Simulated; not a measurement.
# Phonons of Au-Ag-Au stack of (111) layers, part 2 of 3

The plan: relax Au-Ag-Au stack of (111) layers, check its phonons, and, if the lattice is stable, compute its Eliashberg function and ρ(T).

DFT PBE, scalar-relativistic, plane waves, PAW; PAW set soft_1.

So far: The structure; Relaxation.

## (3) Tight relaxation

Residual forces and stress shift phonon frequencies, so the cell is relaxed again, with tight thresholds and the mesh and smearing of this input.

Input file input.yaml:

```yaml
crystal:
  lattice:
    - [2.8328754889, -2.8277e-06, 0.0]
    - [-1.4164352956, 2.453343553, 0.0]
    - [0.0, 0.0, 33.2454533171]
  atoms:
    - { symbol: Au, position: [0.0, 0.0, 0.1610427597] }
    - { symbol: Ag, position: [0.3333333333, 0.6666666667, 0.2364643648] }
    - { symbol: Au, position: [0.6666666667, 0.3333333333, 0.3118859698] }
  periodic: [true, true, false]
kpoints:
  mp_grid: { grid: [12, 12, 1] }
hamiltonian:
  xc: pbe
  pseudopotentials: { kind: paw, paw: { folder: soft_1 } }
scf:
  occupations: { method: methfessel_paxton, width: 0.2 }
output:
  forces: true
  stress: true
  eigenvalues: true
  write_density: true
  write_potential: true
  elf: true
  volumetric_format: npy
relax:
  adjacent_minimum: "off"
  f_tol: 0.001
  max_steps: 60
  cell: { stress_2d_tol: 0.002 }
```

Started as:

```bash
$ dft run input.yaml --threads 8 --pin off --max-ram 20480MiB --backend cpu --events-out ev --progress --plain --runs-dir out
```

Numbers of over 12 decimals in the logs are rounded to 6 here.

Log:

```text
[the first part of the log is left out]
  E_paw        = -23419.018675  (= ΣΔE_a)
  E_vpaw       = -1293.558172  (= ΣTr[D̂ρ^β])
  E_aug_tail   = 0.003639  (compensation charges beyond the density's cutoff)
  E_ewald      = 117040.485233
  E_smearing   = 0.002172  (= −TS)
  E_closure    = -0.000000  (closes the sum)
  Σ components = -33892.647706   (vs F -33892.647706, Δ=0.00e0)
--- Forces (eV/Å), atoms counted from 1 ---
  atom   1  Au    -0.00000000     0.00000000     0.00003924
  atom   2  Ag     0.00000000     0.00000000     0.00000000
  atom   3  Au     0.00000000    -0.00000000    -0.00003924
  max |Σ_I F_I| component: 4.63e-18 eV/Å
--- 2D stress c σ (N/m, compression-positive) ---
       -0.000472       0.000000       0.000000
       -0.000000      -0.000472       0.000000
        0.000000       0.000000      -0.000000
  P = ½ c Tr σ = -0.0005 N/m
--- Band table (eV; the first three rows and the last of 19) ---
[...]
° read free of the cell's end (the report's vacuum.weakly_bound_levels)
--- Relaxed structure (4 steps of the walk, 3 accepted, 1 SCFs on fresh bases) ---
[...]
cell:  # Å, volume = 230.9526 Å³
    - [2.832240, -2.8270594739045226e-6, 0]
    - [-1.416117, 2.452793, 0]
    - [0, 0, 33.2454533171]
  atoms:
    - { symbol: Au, position: [0, 0, 0.160991] }
    - { symbol: Ag, position: [0.333333, 0.666667, 0.236464] }
    - { symbol: Au, position: [0.666667, 0.333333, 0.311938] }
```

Wall time 17 s (8 threads of Arm Neoverse N1, shared host); peak memory 0.79 GiB; 2 min of CPU time.

Little changed from the start: no atom moved by 0.005 Å and no cell edge by 0.1 %.

Valence density in the ca plane at fractional y = 0.333, with atoms of Au within 0.2 Å of it. It is the smooth field of the valence electrons, not physical close to the nuclei.

Ten steps, logarithmic in the rise over the least value, from '0' (0 e/Å³) to '9' (13 e/Å³), each cell a mean:
```
00000000000012332111222212357753100000000000
00000000000011222111111112589974200000000000
00000000000011221111111112589985200000000000
00000000000012222111122112479874100000000000
00000000000012333211233212356652100000000000
00000000000123554212344321233321000000000000
00000000000124554222355321122221000000000000
00000000000123443212344321234331000000000000
```
Columns run along c (16.0 Å, from fractional 0.00 to 0.48 of the cell), rows up along a (2.8 Å). Atoms in or near the plane, at fractional coordinates: Au at (0.31, 0.67).

Electrostatic potential energy in the ca plane at fractional y = 0.333, with atoms of Au within 0.2 Å of it. With pseudopotentials it is smooth inside the atoms' cores, unlike the true potential.

Ten even steps from '0' (-46 eV) to '9' (0 eV), each cell a mean:
```
99999999999998778999877899731147999999999999
99999999999999989999988998500005999999999999
99999999999999999999999998400005899999999999
99999999999999889999988998500016999999999999
99999999999998778999877899742258999999999999
99999999999987446898755789987789999999999999
99999999999986335898644689998899999999999999
99999999999987546898755789876689999999999999
```
Columns run along c (16.0 Å, from fractional 0.00 to 0.48 of the cell; values clipped at the 3rd and 97th percentile), rows up along a (2.8 Å). Atoms in or near the plane, at fractional coordinates: Au at (0.31, 0.67).

ELF in the ca plane at fractional y = 0.333, with atoms of Au within 0.2 Å of it. It is the smooth field of the valence electrons, not physical close to the nuclei.

Ten even steps from '0' (0.00) to '9' (0.76), each cell a mean:
```
00000000001223333211222212456654321000000000
00000000001122322211122223568865321000000000
00000000000122322111122223579965321000000000
00000000001122332211122223567765321000000000
00000000001233333211222212355554311000000000
00000000001234554322344321233332210000000000
00000000001234554322344321223322110000000000
00000000001234444321244312234433210000000000
```
Columns run along c (16.0 Å, from fractional 0.00 to 0.48 of the cell), rows up along a (2.8 Å). Atoms in or near the plane, at fractional coordinates: Au at (0.31, 0.67).

## (4) Phonons by linear response: q 2×2×1, k 6×6×1

Couplings are defined for a stable lattice alone, so phonons come first.

Input file input.yaml:

```yaml
crystal:
  lattice:
    - [2.8322395931, -2.8271e-06, 0.0]
    - [-1.4161173483, 2.4527928508, 0.0]
    - [0.0, 0.0, 33.2454533171]
  atoms:
    - { symbol: Au, position: [0.0, 0.0, 0.1609911981] }
    - { symbol: Ag, position: [0.3333333333, 0.6666666667, 0.2364643648] }
    - { symbol: Au, position: [0.6666666667, 0.3333333333, 0.3119375315] }
  periodic: [true, true, false]
kpoints:
  mp_grid: { grid: [6, 6, 1] }
hamiltonian:
  xc: pbe
  pseudopotentials: { kind: paw, paw: { folder: soft_1 } }
scf:
  occupations: { method: methfessel_paxton, width: 0.2 }
output:
  eigenvalues: true
phonons:
  method: dfpt
  qmesh: [2, 2, 1]
  temperatures: { t_max: 1000, t_step: 50 }
  qpath:
    path:
      - [0.0, 0.0, 0.0]
      - [0.5, 0.0, 0.0]
      - [0.33333333, 0.33333333, 0.0]
      - [0.0, 0.0, 0.0]
    npoints: 10
```

Log:

```text
Warning: crystal.symmetry: narrowed to the stabiliser of the run's FFT grids — unitary ops 12 → 6. A phonons.method: dfpt run fills in the rows of the dynamical matrix that it does not solve by its symmetry operations, which is exact only for operations that map its FFT grids onto themselves: filled in by any other, the frequencies could depend on the order in which like atoms are typed, or, by more than the grids' own error, on where the crystal sits among the grids' points. Excluded: 6 operations. The run can therefore solve more perturbations, solve them on more k-points, or both, and cost more. [rest of the remark cut]
[...]
Crystal: 3 atoms, lattice volume = 230.953 Å³
Basis set: ecut = 420 eV, 4551 PW (Γ), exchange–correlation on 40×40×450 points (8 copies of the dense FFT grid, shifted against one another)
Bands: 35, of which v1, the nominal top of the filled ones, is band 29 counted from 1 (28 counted from 0)
Symmetry: 12 space group operations
k-points: 7 of 36 (irreducible under 6 space group operations, time reversal used)
[...]
SCF iter   1: F=—  HF=-33893.243840 eV  |F-HF|=—  |Δ(HF+E_count)|=         —  Δρ=3.34e-2  dr2=2.93e0  ethr=3.10e-3  ⟨swp⟩=15.6  Hψ=1758  notcnv=0
[...]
SCF iter  15: F=-33892.490745 eV  HF=-33892.490745 eV  |F-HF|=0.00e0  |Δ(HF+E_count)|=  2.47e-10  S|Δr|=    0.00e0  Δρ=3.39e-8  dr2=2.07e-12  ethr=1.00e-12  ⟨swp⟩=21.7  Hψ=1985  notcnv=0
SCF 1 converged in 15 iterations: F = -33892.490745 eV  dr2 = 2.07e-12
[...]
phonons: the bands overlap, so this run is a metal and interpolates without the dipole-dipole term. If the crystal is really an insulator or semiconductor, its LO-TO splitting is missing
NSCF: frozen V_eff on 7 k-points
[...]
DFPT response loops at q = (0, 0, 0) (fractional): preconditioner auto → none (partly filled bands, converged f_vac=0.733); β = 0.50; Broyden in place of MSR1
[...]
SCF converged after 15 iterations
Stability not checked: this state was not tested for a lower state beside it, because cold or Methfessel-Paxton smearing, or corrected tetrahedra, fill the levels in a way that the test cannot read (fill_not_monotonic; see scf.lower_state_search)
Free energy (F): -33892.490745 eV
[...]
Internal energy: -33892.470014 eV  (E = F + TS)
E sigma→0 (E₀):  -33892.485563 eV
Entropy (-TS):   -0.020731 eV (-6.910 meV/atom)
Fermi energy:    -4.763197 eV
[...]
--- Band table (eV; the first three rows and the last of 7) ---
  k-point 0: bands = [... 25 lower, -7.5574, -7.5574, -7.4170, -7.4170, -6.8648, -5.0640, -0.7482 (-0.7499°), -0.1773 (-0.2066°), ... 2 higher]
  k-point 1: bands = [... 25 lower, -8.3870, -8.0550, -7.6618, -7.4857, -5.8427, -3.4094, -0.1804 (-0.1814°), 0.5330 (0.5018°), ... 2 higher]
  k-point 2: bands = [... 25 lower, -7.6305, -7.3915, -7.3526, -7.2491, -4.2230, -0.6147, 1.5938 (1.5935°), 2.4431 (2.4412°), ... 2 higher]
  k-point 6: bands = [... 25 lower, -7.7195, -7.7195, -1.7753, -1.7753, -0.4319, 0.2608, 0.2608, 0.5392, ... 2 higher]
  ° read free of the cell's end (the report's vacuum.weakly_bound_levels)
--- Phonons (Γ-DFPT): 6 representative perturbations + reference (Σ response iterations 31) ---
  ASR residual: 6.730e-5 → 0.000e0 eV/Å²; symmetrization residual: 1.614e-4 eV/Å²
  The last average, over the group as it would stand without the narrowing to the FFT grids, took up to 5.524e-6 eV/Å² of the zone centre's force constants
  ASR residual per site (eV/Å²): 3.58e-5 6.73e-5 3.38e-5
  Γ frequencies (cm⁻¹): 0.00 0.00 0.00 15.54 15.54 27.12 44.73 44.73 117.62
--- Phonons (arbitrary-q DFPT): 2 irreducible q on the 2×2×1 mesh ---
  q = [0.0000, 0.0000, 0.0000] (star 1, of the zone-centre solve; hermiticity 3.75e-5, symmetrization 1.87e-5, taken by the last average 1.28e-6): -0.00 -0.00 0.00 15.54 15.54 27.12 44.73 44.73 117.62
  q = [0.0000, -0.5000, 0.0000] (star 3, 9 solved perturbations in 159 linear systems a pass and spin channel, the states on 20 of 36 k-point pairs; hermiticity 6.15e-6, symmetrization 4.33e-6, taken by the last average 3.48e-7): 46.57 48.14 68.70 71.87 81.28 91.86 145.89 150.41 179.52
  sum rule: each row above includes the acoustic sum rule's correction from the zone centre's row sums; it moved no ω² by more than (0.41 cm⁻¹)²
  mesh force constants: q→R imaginary residual 1.01e-17; ASR residual 6.730e-5 → 0.000e0 eV/Å²; symmetrization residual 7.994e-15 eV/Å²
  interpolated dispersion: 31 rows × 9 modes
  density of states and harmonic sums: on the 26×26×1 q-mesh, interpolated from the force constants of a 2×2×1 supercell (no non-analytic term)
  largest difference from the sums on the solved wave vectors: F 1.11e-1 eV, S 1.70e-4 and C_V 5.97e-5 eV/K
  zero-point energy: 0.048572 eV/cell   skipped modes (ω ≤ 0): 8, of them read as no rigid motion or as one in doubt: 5 (5.325e-2 modes/cell left out, lowest -8.72 cm⁻¹)   left out of the sums: 6.41e-3 of the cell's modes: C_V's classical limit lies that fraction below 3 k_B per atom; for a crystal, a wire or a layer, F and S can be off by more, and a phonons.interpolated_qmesh denser along its periods is the remedy for the sampling
```

Wall time 68 s (8 threads); peak memory 1.2 GiB.

Numbers from this step:

* zero point energy: 0.04857 eV/cell
* share of imaginary modes in the plain interpolation between solved wavevectors: 0.0045
* highest frequency, solved or plainly interpolated: 179.5 cm⁻¹

Solved on the 2×2×1 mesh alone; all other wavevectors are interpolated. Phonon branches along the path, in cm⁻¹:

| point | branch 1 | branch 2 | branch 3 | branch 4 | branch 5 | branch 6 | branch 7 | branch 8 | branch 9 |
| --- | --- | --- | --- | --- | --- | --- | --- | --- | --- |
| Γ | 0 | 0 | 0 | 16 | 16 | 27 | 45 | 45 | 118 |
| halfway | 22 | 40 | 49 | 53 | 71 | 94 | 104 | 115 | 130 |
| M | 47 | 48 | 69 | 72 | 81 | 92 | 146 | 150 | 180 |
| halfway | 48 | 49 | 74 | 90 | 96 | 115 | 139 | 144 | 172 |
| K | 51 | 51 | 70 | 120 | 122 | 122 | 129 | 151 | 151 |
| halfway | 26 | 43 | 64 | 65 | 85 | 95 | 112 | 119 | 139 |
| Γ | 0 | 0 | 0 | 16 | 16 | 27 | 45 | 45 | 118 |

The phonon branches as a text plot (rows in cm⁻¹):

```
    176 |                 **********
    168 |               **          **
    160 |             **              **   *******
    152 |                 ******        ***       **
    144 |           **  *************   *
    136 |             ****         *****   *******  **
    129 |         ******             ***************
    121 |***        **              *   ***       *******    ****
    113 |   ********               *  ***  **  ***  *********
    105 |         **            *** **       **
     97 |         ****         *   **        **************
     89 |     ****    ********* ****           *****  ***
     81 |       **  ****  *********            ***  **
     74 |         **      ***************  ****   **  *******
     66 |   ******    ********           **         **
     58 |     **    ****                                 *******
     50 | ****    **  ******************************  ***  *****
     42 |*      ******  ****                 *****  *******     *
     34 |     ****    **                          **     **  ***
     27 |*****      **                              **     ******
     19 |*****  ****                                  ***    ****
     11 | **  **                                         **  ***
      3 |*                                                      *
     -5 | ****                                             *****
         Γ                   M           K                      Γ
```

The modes has structure finer than the step of the table below, so its rows give means over 5 cm⁻¹, whole bins alone (the curve runs from -18.6 to 194 cm⁻¹). Peaks (cm⁻¹: height): Ag 49.7: 0.0122, 75.2: 0.0430, 92.6: 0.0510, 112.7: 0.0394, 163.6: 0.0312; Au 48.4: 0.145, 73.8: 0.0723, 92.6: 0.0489, 136.8: 0.0638.

Phonopy on the run's constants, 21x21x1 mesh, Gaussian sigma 2.0 cm⁻¹. Modes against wavenumber; means over each step; values in 1/cm⁻¹/cell:

| wavenumber (cm⁻¹) | Ag | Au |
| --- | --- | --- |
| -15 | 3.6e-5 | 1.4e-4 |
| -10 | 9.2e-4 | 0.00352 |
| -5 | 7.7e-4 | 0.00290 |
| 0 | 8.4e-4 | 0.00300 |
| 5 | 0.00107 | 0.00381 |
| 10 | 0.00203 | 0.00744 |
| 15 | 0.00264 | 0.0107 |
| 20 | 0.00414 | 0.0193 |
| 25 | 0.00439 | 0.0252 |
| 30 | 0.00534 | 0.0405 |
| 35 | 0.00538 | 0.0453 |
| 40 | 0.00603 | 0.0660 |
| 45 | 0.00850 | 0.103 |
| 50 | 0.0114 | 0.118 |
| 55 | 0.00734 | 0.0409 |
| 60 | 0.00921 | 0.0344 |
| 65 | 0.0111 | 0.0440 |
| 70 | 0.0216 | 0.0591 |
| 75 | 0.0376 | 0.0644 |
| 80 | 0.0272 | 0.0300 |
| 85 | 0.0373 | 0.0316 |
| 90 | 0.0470 | 0.0426 |
| 95 | 0.0412 | 0.0373 |
| 100 | 0.0217 | 0.0234 |
| 105 | 0.0147 | 0.0200 |
| 110 | 0.0261 | 0.0226 |
| 115 | 0.0340 | 0.0285 |
| 120 | 0.0176 | 0.0236 |
| 125 | 0.0131 | 0.0274 |
| 130 | 0.0141 | 0.0470 |
| 135 | 0.0118 | 0.0616 |
| 140 | 0.0139 | 0.0562 |
| 145 | 0.0101 | 0.0394 |
| 150 | 0.0125 | 0.0141 |
| 155 | 0.0135 | 0.00108 |
| 160 | 0.0248 | 3.6e-4 |
| 165 | 0.0284 | 4.4e-4 |
| 170 | 0.0225 | 4.0e-4 |
| 175 | 0.0195 | 3.8e-4 |
| 180 | 0.00839 | 1.7e-4 |
| 185 | 2.9e-4 | 6.1e-6 |
| 190 | 2.0e-7 | 0 |

No LO-TO term; unit eigenvectors of the mass-weighted matrix. Modes at Γ, with each element's share of the kinetic energy:

| mode | frequency (cm⁻¹) | symmetry | Au % | Ag % |
| --- | --- | --- | --- | --- |
| 1 | 0.0 | unnamed | 79 | 21 |
| 2 | 0.0 | unnamed | 79 | 21 |
| 3 | 0.0 | unnamed | 79 | 21 |
| 4 | 15.5 | Eg | 100 | 0 |
| 5 | 15.5 | Eg | 100 | 0 |
| 6 | 27.1 | A1g | 100 | 0 |
| 7 | 44.7 | Eu | 21 | 79 |
| 8 | 44.7 | Eu | 21 | 79 |
| 9 | 117.6 | A2u | 21 | 79 |

Displacements in mode 5 (15.5 cm⁻¹), the largest set to 1:
```
Au1  0.03  1.00  0.00
Ag2  0.00  0.00  0.00
Au3 -0.03 -1.00  0.00
```

Displacements in mode 9 (117.6 cm⁻¹), the largest set to 1:
```
Au1  0.00  0.00 -0.27
Ag2  0.00  0.00  1.00
Au3  0.00  0.00 -0.27
```

Among the solved wavevectors the lowest mode, translations apart, is 15.5 cm⁻¹, so these are real on this k mesh.

[end of part 2 of 3]

[Logs are printed without paths, hosts, clocks, repeated set-up lines and the standing remarks that a program may print on its own settings, such as how far it seeks lower states.]

[Hosts, paths, dates, database ids (printed as entryN), source tags and the programs' standing remarks are cut or masked in the printed files.]
